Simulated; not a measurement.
# Deformation potentials of SnH5CN2Cl3 (Amm2) by GW, part 2 of 3

Does the cheap functional get the change of gap under strain right for SnH5CN2Cl3 (Amm2)?

A semilocal functional, HSE06 and G0W0, plane waves, PAW. Known limits of the many-body steps: not at the basis limit; no spin-orbit coupling; coarse k mesh.

So far. Step 11 (Hydrostatic +4.0 %: PBE): The gap is direct, at (0.500, 0.500, 0.500). Step 12 (Hydrostatic +4.0 %: G0W0): The gap on the mesh goes from 2.03 eV to 3.52 eV, a correction of +1.49 eV. Between the two edge states, bare exchange in place of the xc potential would open the gap by 6.37 eV, and correlation takes back 4.88 eV.

**13. Hydrostatic +4.0 %: HSE06**

This step: DFT, HSE06, plane waves, PAW; PAW set soft_1.

input.yaml reads:

```yaml
crystal:
  lattice:
    - [6.28210648, 0.0, 0.0]
    - [0.0, 4.01355864, 4.3200404]
    - [0.0, -4.01355864, 4.3200404]
  atoms:
    - { symbol: Sn, position: [0.5, 0.3960621482, 0.3960621482] }
    - { symbol: H, position: [0.1946291428, 0.7247691722, 0.7247691722] }
    - { symbol: H, position: [0.8053708572, 0.7247691722, 0.7247691722] }
    - { symbol: H, position: [0.3184001274, 0.9074519814, 0.9074519814] }
    - { symbol: H, position: [0.6815998726, 0.9074519814, 0.9074519814] }
    - { symbol: H, position: [0.0, 0.0406661769, 0.0406661769] }
    - { symbol: C, position: [0.0, 0.914334728, 0.914334728] }
    - { symbol: "N", position: [0.1837827794, 0.842828318, 0.842828318] }
    - { symbol: "N", position: [0.8162172206, 0.842828318, 0.842828318] }
    - { symbol: Cl, position: [0.5, 0.8327290134, 0.3539284933] }
    - { symbol: Cl, position: [0.5, 0.3539284933, 0.8327290134] }
    - { symbol: Cl, position: [0.0, 0.438978497, 0.438978497] }
kpoints:
  mp_grid: { grid: [2, 2, 2] }
  band_path:
    path:
      - [0.0, 0.0, 0.0]
      - [0.0, 0.5, 0.5]
      - [0.0, 0.53421382, 0.46578618]
      - [0.0, 0.46578618, -0.46578618]
      - [0.5, 0.0, 0.0]
      - [0.5, 0.46578618, -0.46578618]
      - [0.5, 0.53421382, 0.46578618]
      - [0.5, 0.5, 0.5]
    npoints: 1
hamiltonian:
  xc: hse06
  pseudopotentials: { kind: paw, paw: { folder: soft_1 } }
scf:
  occupations: { method: fixed }
  n_extra_bands: 8
output:
  eigenvalues: true
```

Launch:

```console
$ dft run input.yaml --threads 2 --pin off --max-ram 92160MiB --backend cuda --events-out ev --progress --plain --runs-dir out --devices 1 --max-vram 13GiB
```

Run time: 37 s. Hardware: 1 × NVIDIA H100 80GB HBM3 (shared by 6 runs) with 2 threads of AMD EPYC 7R13 (Zen 3), shared host; peak memory 1.2 GiB.

Numbers from this step:

| Property | Result |
| --- | --- |
| gap | 2.832 eV |
| valence top at | T |
| conduction bottom at | T |
| least direct gap | 2.832 eV |

The gap stands +0.78 eV against PBE.

**14. Uniaxial along z -3.0 %: relaxing the ions**

This step: DFT, PBE, plane waves, PAW; PAW set soft_1.

The cell differs from the one that the last finished run ended in (a 6.282 → 6.040 Å, b 5.897 → 5.579 Å, c 5.897 → 5.579 Å, α 85.8 → 87.5°).

input.yaml reads:

```yaml
crystal:
  lattice:
    - [6.040487, 0.0, 0.0]
    - [0.0, 3.859191, 4.02926845]
    - [0.0, -3.859191, 4.02926845]
  atoms:
    - { symbol: Sn, position: [0.5, 0.3791473433, 0.3791473433] }
    - { symbol: H, position: [0.2040232191, 0.7236718177, 0.7236718177] }
    - { symbol: H, position: [0.7959767809, 0.7236718177, 0.7236718177] }
    - { symbol: H, position: [0.329588876, 0.9145182277, 0.9145182277] }
    - { symbol: H, position: [0.670411124, 0.9145182277, 0.9145182277] }
    - { symbol: H, position: [0.0, 0.0517828811, 0.0517828811] }
    - { symbol: C, position: [0.0, 0.9202618522, 0.9202618522] }
    - { symbol: "N", position: [0.1908067308, 0.8460492313, 0.8460492313] }
    - { symbol: "N", position: [0.8091932692, 0.8460492313, 0.8460492313] }
    - { symbol: Cl, position: [0.5, 0.8458089138, 0.3482450316] }
    - { symbol: Cl, position: [0.5, 0.3482450316, 0.8458089138] }
    - { symbol: Cl, position: [0.0, 0.4130734247, 0.4130734247] }
kpoints:
  mp_grid: { grid: [4, 4, 4] }
hamiltonian:
  xc: pbe
  pseudopotentials: { kind: paw, paw: { folder: soft_1 } }
scf:
  occupations: { method: fermi_dirac, width: 0.02 }
relax:
  f_tol: 0.01
```

It took 31 s on 1 × NVIDIA H100 80GB HBM3 (shared by 6 runs) with 2 threads; peak memory 1 GiB.

Relaxation path:

```tsv
step	energy less that of the first step (eV)	largest force component (eV/Å)
1	0.0000	1.3892
2	-0.0736	0.3723
3	-0.0854	0.0913
4	-0.0874	0.0389
5	-0.0876	0.0269
6	-0.0891	0.0391
7	-0.0928	0.0854
8	-0.0941	0.1421
9	-0.0976	0.0461
10	-0.0989	0.0372
11	-0.0991	0.0185
12	-0.0991	0.0112
13	-0.0992	0.0122
14	-0.0992	0.0088
```

Forces are held to the 4 operations that the run works with; a distortion that breaks them can't arise in this run.

The atoms that moved most (Å):

```tsv
atom	dx	dy	dz	length
Cl10	0.000	0.186	0.160	0.245
Cl11	0.000	-0.186	0.160	0.245
Sn1	0.000	0.000	-0.108	0.108
Cl12	0.000	0.000	-0.057	0.057
H2	-0.012	0.000	-0.056	0.057
H3	0.012	0.000	-0.056	0.057
H6	0.000	0.000	0.029	0.029
N9	0.001	0.000	-0.025	0.025
```

**15. Uniaxial along z -3.0 %: PBE**

input.yaml reads:

```yaml
crystal:
  lattice:
    - [6.040487, 0.0, 0.0]
    - [0.0, 3.859191, 4.02926845]
    - [0.0, -3.859191, 4.02926845]
  atoms:
    - { symbol: Sn, position: [0.5, 0.365752805, 0.365752805] }
    - { symbol: H, position: [0.2019885572, 0.716766626, 0.716766626] }
    - { symbol: H, position: [0.7980114428, 0.716766626, 0.716766626] }
    - { symbol: H, position: [0.3296690576, 0.9133964881, 0.9133964881] }
    - { symbol: H, position: [0.6703309424, 0.9133964881, 0.9133964881] }
    - { symbol: H, position: [0.0, 0.0554070664, 0.0554070664] }
    - { symbol: C, position: [0.0, 0.9197288014, 0.9197288014] }
    - { symbol: "N", position: [0.1905769662, 0.8429629205, 0.8429629205] }
    - { symbol: "N", position: [0.8094230338, 0.8429629205, 0.8429629205] }
    - { symbol: Cl, position: [0.5, 0.8896958166, 0.3439999912] }
    - { symbol: Cl, position: [0.5, 0.3439999912, 0.8896958166] }
    - { symbol: Cl, position: [0.0, 0.40596145, 0.40596145] }
kpoints:
  mp_grid: { grid: [4, 4, 4] }
  band_path:
    path:
      - [0.0, 0.0, 0.0]
      - [0.0, 0.5, 0.5]
      - [0.0, 0.53421382, 0.46578618]
      - [0.0, 0.46578618, -0.46578618]
      - [0.5, 0.0, 0.0]
      - [0.5, 0.46578618, -0.46578618]
      - [0.5, 0.53421382, 0.46578618]
      - [0.5, 0.5, 0.5]
    npoints: 1
hamiltonian:
  xc: pbe
  pseudopotentials: { kind: paw, paw: { folder: soft_1 } }
scf:
  occupations: { method: fermi_dirac, width: 0.02 }
  n_extra_bands: 8
output:
  eigenvalues: true
  forces: true
  stress: true
  write_density: true
  write_potential: true
  elf: true
  volumetric_format: npy
```

It took 11 s on 1 × NVIDIA H100 80GB HBM3 (shared by 6 runs) with 2 threads; peak memory 1 GiB; 8.6 s of CPU time.

This step gave:

| Property | Result |
| --- | --- |
| pressure | 1.243 GPa |
| gap | 1.161 eV |
| valence top at | T |
| conduction bottom at | T |
| least direct gap | 1.161 eV |

The gap is direct, at (0.500, 0.500, 0.500).

**16. Uniaxial along z -3.0 %: G0W0**

This step: G0W0 on PBE, plane waves, PAW; PAW set soft_1.

input.yaml, the sections that differ from step 15:

```yaml
kpoints:
  mp_grid: { grid: [2, 2, 2] }
scf:
  occupations: { method: fixed }
gw:
  n_empty_bands: 728
  ecut_chi: 140
  qp_bands: [v4, c4]
  qp_kpoints: band_edges
  screening: { model: contour_deformation }
# crystal, hamiltonian: as in step 15
# output: removed
```

The job ended after 22 s (1 × NVIDIA H100 80GB HBM3 (shared by 6 runs) with 2 threads; peak memory 1.9 GiB).

This step gave:

```yaml
bands_summed: 755
rpa_eps_infinity_on_this_mesh_eigenvalues: 8.695, 9.437, 12.72
plane_waves_in_the_screening_matrix: 695
g0w0_gap_on_the_mesh: 2.014 eV
k_of_the_valence_top: -0.5, -0.5, -0.5
k_of_the_conduction_bottom: -0.5, -0.5, -0.5
starting_gap_on_the_mesh: 1.114 eV
least_direct_g0w0_gap_on_the_computed_points: 2.014 eV
```

The gap on the mesh goes from 1.11 eV to 2.01 eV, a correction of +0.90 eV. Between the two edge states, bare exchange in place of the xc potential would open the gap by 6.11 eV, and correlation takes back 5.21 eV. The start differs from the 1.16 eV found before because the density comes from another mesh.

**17. Uniaxial along z -3.0 %: HSE06**

This step: DFT, HSE06, plane waves, PAW; PAW set soft_1.

input.yaml: that of step 16 with these lines changed.

```diff
@@ -20,4 +20,15 @@
   mp_grid: { grid: [2, 2, 2] }
+  band_path:
+    path:
+      - [0.0, 0.0, 0.0]
+      - [0.0, 0.5, 0.5]
+      - [0.0, 0.53421382, 0.46578618]
+      - [0.0, 0.46578618, -0.46578618]
+      - [0.5, 0.0, 0.0]
+      - [0.5, 0.46578618, -0.46578618]
+      - [0.5, 0.53421382, 0.46578618]
+      - [0.5, 0.5, 0.5]
+    npoints: 1
 hamiltonian:
-  xc: pbe
+  xc: hse06
   pseudopotentials: { kind: paw, paw: { folder: soft_1 } }
@@ -25,7 +36,8 @@
   occupations: { method: fixed }
-gw:
-  n_empty_bands: 728
-  ecut_chi: 140
-  qp_bands: [v4, c4]
-  qp_kpoints: band_edges
-  screening: { model: contour_deformation }
+  n_extra_bands: 8
+output:
+  eigenvalues: true
+  write_density: true
+  write_potential: true
+  elf: true
+  volumetric_format: npy
```

Elapsed: 19 s, on 1 × NVIDIA H100 80GB HBM3 (shared by 6 runs) with 2 threads; peak memory 1.2 GiB; 23 s of CPU time.

Numbers from this step:

```yaml
gap: 1.834 eV
valence_top_at: T
conduction_bottom_at: T
least_direct_gap: 1.834 eV
```

The gap stands +0.67 eV against PBE.

**18. Biaxial in xy +1.5 %: relaxing the ions**

This step: DFT, PBE, plane waves, PAW; PAW set soft_1.

The cell differs from the one that the last finished run ended in (a 6.040 → 6.131 Å, b 5.579 → 5.709 Å, c 5.579 → 5.709 Å, α 87.5 → 86.6°).

input.yaml reads:

```yaml
crystal:
  lattice:
    - [6.131094305, 0.0, 0.0]
    - [0.0, 3.917078865, 4.153885]
    - [0.0, -3.917078865, 4.153885]
  atoms:
    - { symbol: Sn, position: [0.5, 0.3791473433, 0.3791473433] }
    - { symbol: H, position: [0.2040232191, 0.7236718177, 0.7236718177] }
    - { symbol: H, position: [0.7959767809, 0.7236718177, 0.7236718177] }
    - { symbol: H, position: [0.329588876, 0.9145182277, 0.9145182277] }
    - { symbol: H, position: [0.670411124, 0.9145182277, 0.9145182277] }
    - { symbol: H, position: [0.0, 0.0517828811, 0.0517828811] }
    - { symbol: C, position: [0.0, 0.9202618522, 0.9202618522] }
    - { symbol: "N", position: [0.1908067308, 0.8460492313, 0.8460492313] }
    - { symbol: "N", position: [0.8091932692, 0.8460492313, 0.8460492313] }
    - { symbol: Cl, position: [0.5, 0.8458089138, 0.3482450316] }
    - { symbol: Cl, position: [0.5, 0.3482450316, 0.8458089138] }
    - { symbol: Cl, position: [0.0, 0.4130734247, 0.4130734247] }
kpoints:
  mp_grid: { grid: [4, 4, 4] }
hamiltonian:
  xc: pbe
  pseudopotentials: { kind: paw, paw: { folder: soft_1 } }
scf:
  occupations: { method: fermi_dirac, width: 0.02 }
relax:
  f_tol: 0.01
```

Wall time 9.3 s (1 × NVIDIA H100 80GB HBM3 (shared by 6 runs) with 2 threads); peak memory 1 GiB; 9.7 s of CPU time.

Step by step:

```tsv
step	energy less that of the first step (eV)	largest force component (eV/Å)
1	0.0000	0.5328
2	-0.0208	0.1089
3	-0.0228	0.0217
4	-0.0230	0.0100
```

Forces are held to the 4 operations that the run works with; a distortion that breaks them can't arise in this run.

The atoms that moved most (Å):

```tsv
atom	dx	dy	dz	length
Cl10	0.000	-0.032	-0.020	0.038
Cl11	0.000	0.032	-0.020	0.038
H4	-0.026	0.000	0.001	0.026
H5	0.026	0.000	0.001	0.026
H2	-0.021	0.000	0.005	0.021
H3	0.021	0.000	0.005	0.021
N9	0.017	0.000	0.005	0.018
N8	-0.017	0.000	0.005	0.018
```

Final coordinates:

```cif
data_structure
_symmetry_space_group_name_H-M 'P 1'
_symmetry_Int_Tables_number 1
_cell_length_a 6.1311
_cell_length_b 5.7095
_cell_length_c 5.7095
_cell_angle_alpha 86.639
_cell_angle_beta 90.000
_cell_angle_gamma 90.000
_cell_volume 199.52
loop_
_atom_site_label
_atom_site_type_symbol
_atom_site_fract_x
_atom_site_fract_y
_atom_site_fract_z
_atom_site_occupancy
Sn1 Sn 0.50000 0.37981 0.37981 1
H2 H 0.20067 0.72425 0.72425 1
H3 H 0.79933 0.72425 0.72425 1
H4 H 0.32532 0.91460 0.91460 1
H5 H 0.67468 0.91460 0.91460 1
H6 H 0.00000 0.05251 0.05251 1
C7 C 0.00000 0.92095 0.92095 1
N8 N 0.18807 0.84668 0.84668 1
N9 N 0.81193 0.84668 0.84668 1
Cl10 Cl 0.50000 0.83930 0.34995 1
Cl11 Cl 0.50000 0.34995 0.83930 1
Cl12 Cl 0.00000 0.41323 0.41323 1
```

**19. Biaxial in xy +1.5 %: PBE**

input.yaml reads:

```yaml
crystal:
  lattice:
    - [6.131094305, 0.0, 0.0]
    - [0.0, 3.917078865, 4.153885]
    - [0.0, -3.917078865, 4.153885]
  atoms:
    - { symbol: Sn, position: [0.5, 0.3798096617, 0.3798096617] }
    - { symbol: H, position: [0.2006746883, 0.724245825, 0.724245825] }
    - { symbol: H, position: [0.7993253117, 0.724245825, 0.724245825] }
    - { symbol: H, position: [0.3253201947, 0.9145973247, 0.9145973247] }
    - { symbol: H, position: [0.6746798053, 0.9145973247, 0.9145973247] }
    - { symbol: H, position: [0.0, 0.0525123847, 0.0525123847] }
    - { symbol: C, position: [0.0, 0.9209489289, 0.9209489289] }
    - { symbol: "N", position: [0.1880660857, 0.8466777848, 0.8466777848] }
    - { symbol: "N", position: [0.8119339143, 0.8466777848, 0.8466777848] }
    - { symbol: Cl, position: [0.5, 0.8393025645, 0.3499481386] }
    - { symbol: Cl, position: [0.5, 0.3499481386, 0.8393025645] }
    - { symbol: Cl, position: [0.0, 0.4132344525, 0.4132344525] }
kpoints:
  mp_grid: { grid: [4, 4, 4] }
  band_path:
    path:
      - [0.0, 0.0, 0.0]
      - [0.0, 0.5, 0.5]
      - [0.0, 0.53421382, 0.46578618]
      - [0.0, 0.46578618, -0.46578618]
      - [0.5, 0.0, 0.0]
      - [0.5, 0.46578618, -0.46578618]
      - [0.5, 0.53421382, 0.46578618]
      - [0.5, 0.5, 0.5]
    npoints: 1
hamiltonian:
  xc: pbe
  pseudopotentials: { kind: paw, paw: { folder: soft_1 } }
scf:
  occupations: { method: fermi_dirac, width: 0.02 }
  n_extra_bands: 8
output:
  eigenvalues: true
  forces: true
  stress: true
```

The job ended after 7.3 s (1 × NVIDIA H100 80GB HBM3 (shared by 6 runs) with 2 threads; peak memory 0.96 GiB).

This step gave:

| Quantity | Value |
| --- | --- |
| pressure | 0.2489 GPa |
| gap | 1.566 eV |
| valence top at | T |
| conduction bottom at | T |
| least direct gap | 1.566 eV |

The gap is direct, at (0.500, 0.500, 0.500).

**20. Biaxial in xy +1.5 %: G0W0**

This step: G0W0 on PBE, plane waves, PAW; PAW set soft_1.

input.yaml, the sections that differ from step 19:

```yaml
kpoints:
  mp_grid: { grid: [2, 2, 2] }
scf:
  occupations: { method: fixed }
gw:
  n_empty_bands: 728
  ecut_chi: 140
  qp_bands: [v4, c4]
  qp_kpoints: band_edges
  screening: { model: contour_deformation }
# crystal, hamiltonian: as in step 19
# output: removed
```

It took 16 s on 1 × NVIDIA H100 80GB HBM3 (shared by 6 runs) with 2 threads; peak memory 1.9 GiB; 27 s of CPU time.

Numbers from this step:

- bands summed: 755
- RPA ε∞ on this mesh (eigenvalues): 5.858, 6.451, 6.533
- plane waves in the screening matrix: 749
- G0W0 gap on the mesh: 2.692 eV
- k of the valence top: -0.5, -0.5, -0.5
- k of the conduction bottom: -0.5, -0.5, -0.5
- starting gap on the mesh: 1.532 eV
- least direct G0W0 gap on the computed points: 2.692 eV

The gap on the mesh goes from 1.53 eV to 2.69 eV, a correction of +1.16 eV. Between the two edge states, bare exchange in place of the xc potential would open the gap by 6.21 eV, and correlation takes back 5.05 eV. The start differs from the 1.57 eV found before because the density comes from another mesh.

**21. Biaxial in xy +1.5 %: HSE06**

This step: DFT, HSE06, plane waves, PAW; PAW set soft_1.

input.yaml: that of step 20 with these lines changed.

```diff
@@ -20,4 +20,15 @@
   mp_grid: { grid: [2, 2, 2] }
+  band_path:
+    path:
+      - [0.0, 0.0, 0.0]
+      - [0.0, 0.5, 0.5]
+      - [0.0, 0.53421382, 0.46578618]
+      - [0.0, 0.46578618, -0.46578618]
+      - [0.5, 0.0, 0.0]
+      - [0.5, 0.46578618, -0.46578618]
+      - [0.5, 0.53421382, 0.46578618]
+      - [0.5, 0.5, 0.5]
+    npoints: 1
 hamiltonian:
-  xc: pbe
+  xc: hse06
   pseudopotentials: { kind: paw, paw: { folder: soft_1 } }
@@ -25,7 +36,8 @@
   occupations: { method: fixed }
-gw:
-  n_empty_bands: 728
-  ecut_chi: 140
-  qp_bands: [v4, c4]
-  qp_kpoints: band_edges
-  screening: { model: contour_deformation }
+  n_extra_bands: 8
+output:
+  eigenvalues: true
+  write_density: true
+  write_potential: true
+  elf: true
+  volumetric_format: npy
```

Wall time 18 s (1 × NVIDIA H100 80GB HBM3 (shared by 6 runs) with 2 threads); peak memory 1.2 GiB.

This step gave:

```yaml
gap: 2.287 eV
valence_top_at: T
conduction_bottom_at: T
least_direct_gap: 2.287 eV
```

The gap stands +0.72 eV against PBE.

**22. Uniaxial along x -4.0 %: relaxing the ions**

This step: DFT, PBE, plane waves, PAW; PAW set soft_1.

The cell differs from the one that the last finished run ended in (a 6.131 → 5.799 Å, b 5.709 → 5.670 Å, c 5.709 → 5.670 Å, α 86.6 → 85.8°).

input.yaml reads:

```yaml
crystal:
  lattice:
    - [5.79886752, 0.0, 0.0]
    - [0.0, 3.859191, 4.153885]
    - [0.0, -3.859191, 4.153885]
  atoms:
    - { symbol: Sn, position: [0.5, 0.3791473433, 0.3791473433] }
    - { symbol: H, position: [0.2040232191, 0.7236718177, 0.7236718177] }
    - { symbol: H, position: [0.7959767809, 0.7236718177, 0.7236718177] }
    - { symbol: H, position: [0.329588876, 0.9145182277, 0.9145182277] }
    - { symbol: H, position: [0.670411124, 0.9145182277, 0.9145182277] }
    - { symbol: H, position: [0.0, 0.0517828811, 0.0517828811] }
    - { symbol: C, position: [0.0, 0.9202618522, 0.9202618522] }
    - { symbol: "N", position: [0.1908067308, 0.8460492313, 0.8460492313] }
    - { symbol: "N", position: [0.8091932692, 0.8460492313, 0.8460492313] }
    - { symbol: Cl, position: [0.5, 0.8458089138, 0.3482450316] }
    - { symbol: Cl, position: [0.5, 0.3482450316, 0.8458089138] }
    - { symbol: Cl, position: [0.0, 0.4130734247, 0.4130734247] }
kpoints:
  mp_grid: { grid: [4, 4, 4] }
hamiltonian:
  xc: pbe
  pseudopotentials: { kind: paw, paw: { folder: soft_1 } }
scf:
  occupations: { method: fermi_dirac, width: 0.02 }
relax:
  f_tol: 0.01
```

The job ended after 14 s (1 × NVIDIA H100 80GB HBM3 (shared by 6 runs) with 2 threads; peak memory 0.97 GiB).

The steps of the relaxation:

```tsv
step	energy less that of the first step (eV)	largest force component (eV/Å)
1	0.0000	1.7883
2	-0.1549	0.2842
3	-0.1626	0.0627
4	-0.1630	0.0392
5	-0.1633	0.0138
6	-0.1633	0.0237
7	-0.1634	0.0282
8	-0.1634	0.0129
9	-0.1634	0.0020
```

Forces are held to the 4 operations that the run works with; a distortion that breaks them can't arise in this run.

The atoms that moved most (Å):

```tsv
atom	dx	dy	dz	length
H5	-0.066	0.000	0.019	0.069
H4	0.066	0.000	0.019	0.069
H3	-0.061	0.000	0.007	0.061
H2	0.061	0.000	0.007	0.061
N8	0.044	0.000	0.005	0.045
N9	-0.044	0.000	0.005	0.045
Cl12	0.000	0.000	-0.044	0.044
Sn1	0.000	0.000	-0.041	0.041
```

(Part 2 of 3 ends here.)

[Paths, hosts, dates, memory and timing lines, banners, echoed tables and standing remarks are left out of the program output.]

[Logs are printed without paths, hosts, clocks, repeated set-up lines and the standing remarks that a program may print on its own settings, such as how far it seeks lower states.]

[Runs of the session that timed out or met a known fault of the program may be left out.]

[Cells called generated may have been cut or substituted from an entry of the Crystallography Open Database or the Materials Project.]

[Hosts, paths, dates, database ids (printed as entryN), source tags and the programs' standing remarks are cut or masked in the printed files.]
